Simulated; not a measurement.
The system is AgBr (model cell, started as layered BN type), space group P6_3/mmc.

```cif
data_structure
_symmetry_space_group_name_H-M 'P 1'
_symmetry_Int_Tables_number 1
_cell_length_a 4.7135
_cell_length_b 4.7135
_cell_length_c 6.2006
_cell_angle_alpha 90.000
_cell_angle_beta 90.000
_cell_angle_gamma 120.000
_cell_volume 119.30
loop_
_atom_site_label
_atom_site_type_symbol
_atom_site_fract_x
_atom_site_fract_y
_atom_site_fract_z
_atom_site_occupancy
Ag1 Ag 0.33333 0.66667 0.25000 1
Ag2 Ag 0.66667 0.33333 0.75000 1
Br3 Br 0.66667 0.33333 0.25000 1
Br4 Br 0.33333 0.66667 0.75000 1
```

Level of theory: DFT PBE, scalar-relativistic, plane waves, PAW; PAW set soft_1. Settings: cutoff 420 eV, 6×6×4 k-mesh, fixed occupations, PAW set soft 1. The starting cell was built on a prototype and not taken from a measurement, so the phase need not exist.

**Question.** What does the calculation give for the Born charge (rows field, columns displacement)?

Neutrality makes the Born charges add up to zero. The most electronegative element, Br, alone carries negative charge. Symmetry leaves 2 kinds of site among the 4 atoms, and equivalent atoms share their principal values. Mean Born charge (rows field, columns displacement): Ag1 1.38, Br3 -1.38 e.

Born charge (rows field, columns displacement) (e), principal values of the symmetric part by kind of site:

```csv
atom,atoms with these values,low,middle,high,mean
Ag1,2,1.37,1.39,1.39,1.38
Br3,2,-1.39,-1.39,-1.37,-1.38
```

In full for Ag1:

```
1.39 0.00 0.00
0.00 1.39 0.00
0.00 0.00 1.37
```

The run (DFPT phonons and Raman tensors, PBE, AgBr, 4 atoms, k-mesh 6×6×4, cutoff 420 eV) took 4.6 min on 4 threads of Arm Neoverse V2, shared host.

[Logs are printed without paths, hosts, clocks, repeated set-up lines and the standing remarks that a program may print on its own settings, such as how far it seeks lower states.]

[Hosts, paths, dates, database ids (printed as entryN), source tags and the programs' standing remarks are cut or masked in the printed files.]
